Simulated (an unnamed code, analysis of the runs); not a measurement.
# Scatterers in a linear Na chain, part 3 of 3

Aim: how strongly do single defects scatter electrons in this chain?

unnamed code; DFT PBE, plane waves, PAW; relaxation of a chain's period (the session's first sound run).

So far, transmission at the energy nearest the Fermi level, one spin: step 5 (transmission between the leads, 13 atoms, defect C set into the chain) 0.387; step 8 (transmission, 14 atoms, defect HH set into the chain) 0.174; step 10 (transmission, 12 atoms, defect one atom moved sideways, not relaxed) 1.000.

## Step 11: Landauer integrals, 12 atoms

This step: Landauer integrals over the computed T(E), interpolated linearly between its energies (analysis of the runs above).

Numbers from this step:

| Item | Value |
| --- | --- |
| conductance at 300 K, interpolated from T(E) | 1.0000 G₀ |
| thermopower at 300 K | 4.40e-4 μV/K |
| Lorenz number over L0 | 0.9994 |

T(E) held rigid; rough near sharp steps of T(E). Conductance at 300 K against shift of the leads' level:

shift of the leads' level (eV), log10 conductance at 300 K (G₀) and a bar from the least value:
```
    -0.95       -2.0 
    -0.85       -0.5 ######################
    -0.70        0.0 ##############################
    -0.60        0.0 ##############################
    -0.45        0.0 ##############################
    -0.35        0.0 ##############################
    -0.20        0.0 ##############################
    -0.10        0.0 ##############################
     0.05        0.0 ##############################
     0.15        0.0 ##############################
     0.30        0.0 ##############################
     0.40        0.0 ##############################
     0.55        0.0 ##############################
     0.65        0.0 ##############################
     0.80        0.0 ##############################
     0.90        0.0 ##############################
     1.05        0.0 ##############################
     1.15        0.0 ##############################
     1.30        0.0 ##############################
     1.40        0.0 ##############################
     1.55        0.0 ##############################
     1.65        0.0 ##############################
```

T(E) held rigid; rough near sharp steps of T(E). Thermopower at 300 K against shift of the leads' level:

```tsv
shift of the leads' level (eV)	thermopower at 300 K (μV/K)
-0.95	-482
-0.90	-319
-0.80	-65.8
-0.75	-17.9
-0.65	-0.745
-0.60	-0.131
-0.55	-0.0187
-0.45	-0.00118
-0.40	-8.1e-4
-0.30	0
-0.25	0
-0.20	0
-0.10	0
-0.05	0
0.05	5.9e-4
0.10	7.7e-4
0.15	9.5e-4
0.25	0.00119
0.30	0.00127
0.40	0.00130
0.45	0.00131
0.55	0.00119
0.60	0.00114
0.65	0.00108
0.75	9.1e-4
0.80	8.5e-4
0.90	7.1e-4
0.95	5.8e-4
1.00	5.1e-4
1.10	0
1.15	0
1.25	0
1.30	0
1.35	0
1.45	0
1.50	-5.3e-4
1.60	-8.7e-4
1.65	-0.00109
```

The two levels move by half the bias each and T(E) is held rigid. Current from the zero-bias T(E) against bias:

```tsv
bias (V)	current from the zero-bias T(E) (μA)
0.000	0
0.100	7.75
0.200	15.5
0.300	23.2
0.400	31.0
0.500	38.7
0.600	46.5
0.700	54.2
0.800	62.0
0.900	69.7
1.000	77.5
1.100	85.2
1.200	93.0
1.300	101
1.400	108
1.500	116
1.600	123
1.700	129
1.800	134
1.900	138
2.000	142
```

The thermopower is 4.4e-4 μV/K. The Lorenz ratio is 1.00, where the Wiedemann-Franz law gives 1. Moving the level by up to 0.1 eV either way gives 2.0e-4 to 7.7e-4 μV/K.

## Step 12: The same system on other settings

This step: DFT PBE, plane waves, PAW; transmission of a junction in a chain; changed: output.transmission.e_range = [-0.1, 0.1], output.transmission.de = 0.02 (unnamed code).

System of this step: linear Na chain, C set into the chain. The cell holds 13 atoms: 12 Na and 1 C. Cell: a = 7.500 Å, b = 7.500 Å, c = 41.946 Å, α = 90.0°, β = 90.0°, γ = 90.0°. Regions: held atoms, 7 atoms (7 Na); free atoms, 6 atoms (5 Na and 1 C). Vacuum lies along a and b. The structure's axis is c.

The atoms of the transmission run (C set into the chain) are kept and the input is varied, to see whether the result depends on it. The ELF is not written this time.

input.yaml

```yaml
crystal:
  lattice:
    - [7.5, 0.0, 0.0]
    - [0.0, 7.5, 0.0]
    - [0.0, 0.0, 41.9457583167]
  atoms:
    - { symbol: Na, position: [0.5, 0.5, 0.0] }
    - { symbol: Na, position: [0.5, 0.5, 0.080332633] }
    - { symbol: Na, position: [0.5, 0.5, 0.160665265] }
    - { symbol: Na, position: [0.5, 0.5, 0.240997898] }
    - { symbol: Na, position: [0.5, 0.5, 0.322051497] }
    - { symbol: Na, position: [0.5, 0.5, 0.4001796911] }
    - { symbol: Na, position: [0.5, 0.5, 0.4839294889] }
    - { symbol: Na, position: [0.5, 0.5, 0.5971042679] }
    - { symbol: Na, position: [0.5, 0.5, 0.6808275407] }
    - { symbol: Na, position: [0.5, 0.5, 0.759002102] }
    - { symbol: Na, position: [0.5, 0.5, 0.839334735] }
    - { symbol: Na, position: [0.5, 0.5, 0.919667367] }
    - { symbol: C, position: [0.5, 0.5, 0.540540378] }
kpoints:
  mp_grid: { grid: [1, 1, 3] }
scf:
  occupations: { method: fermi_dirac, width: 0.05 }
hamiltonian:
  xc: pbe
output:
  transmission:
    e_range: [-0.1, 0.1]
    de: 0.02
    kmesh: [1, 1]
    reduced_basis: true
    leads: [[11, 0]]
  dos: { projected: true, e_range: [-4, 3] }
  write_potential: true
  write_density: true
  volumetric_format: npy
```

The run is started by

```sh
> dft run input.yaml --threads 4 --pin off --max-ram 8192MiB --backend cpu --events-out ev --progress --plain --runs-dir out
```

Elapsed: 20 s, on 4 threads of AMD EPYC 7R13 (Zen 3), shared host; peak memory 2 GiB.

This step gave:

```yaml
energy_at_zero_smearing: -18075.6683 eV
transmission_at_the_energy_nearest_the_fermi_level_one_spin: 0.3845
step_of_the_lead_s_hamiltonian: 16.3 meV
```

The transmission, one spin by energy, zero at the Fermi level:

```tsv
energy (eV)	transmission, one spin
-0.1000	0.423
-0.0800	0.417
-0.0600	0.410
-0.0400	0.403
-0.0200	0.394
0.0000	0.385
0.0200	0.375
0.0400	0.365
0.0600	0.355
0.0800	0.345
0.1000	0.335
```

The open channels of the lead, one spin stays at 1 for energy from -0.1 to 0.1 eV.

It took 20 s against 40 s for the run it varies; the program gives no conductance for this window, step and temperature, so that result is lost.

Side by side:

```tsv
quantity	this run	the run it varies	difference
transmission at the energy nearest the Fermi level, one spin	0.38451	0.38690	-0.00239
```

## Step 13: What came out

```yaml
conductance_of_the_perfect_wire: 1.000 G₀
conductance_c_set_into_the_chain: 0.383 G₀
thermopower_c_set_into_the_chain: 8.45 μV/K
conductance_hh_set_into_the_chain: 0.172 G₀
thermopower_hh_set_into_the_chain: 0.409 μV/K
conductance_one_atom_moved_sideways_not_relaxed: 1.00 G₀
thermopower_one_atom_moved_sideways_not_relaxed: 4.4e-4 μV/K
```

**Reading.** The lowest conductance comes with HH set into the chain (0.172 G₀) and the highest with one atom moved sideways, not relaxed (1.00 G₀). With C set into the chain, 38 % of the conductance of that run's own lead (1.000 G₀) is left. With HH set into the chain, 17 % of the conductance of that run's own lead (1.000 G₀) is left, so it blocks most of the current. With one atom moved sideways, not relaxed, 100 % of the conductance of that run's own lead (1.000 G₀) is left, so it scatters little at the Fermi level. Transport is coherent and elastic here: the atoms are frozen, so scattering by vibrations plays no part. The lead's cell of one atom keeps the chain straight and evenly spaced; a zigzag or dimerised form may lie lower.

[Logs are printed without paths, hosts, clocks, repeated set-up lines and the standing remarks that a program may print on its own settings, such as how far it seeks lower states.]

[Hosts, paths, dates, database ids (printed as entryN), source tags and the programs' standing remarks are cut or masked in the printed files.]
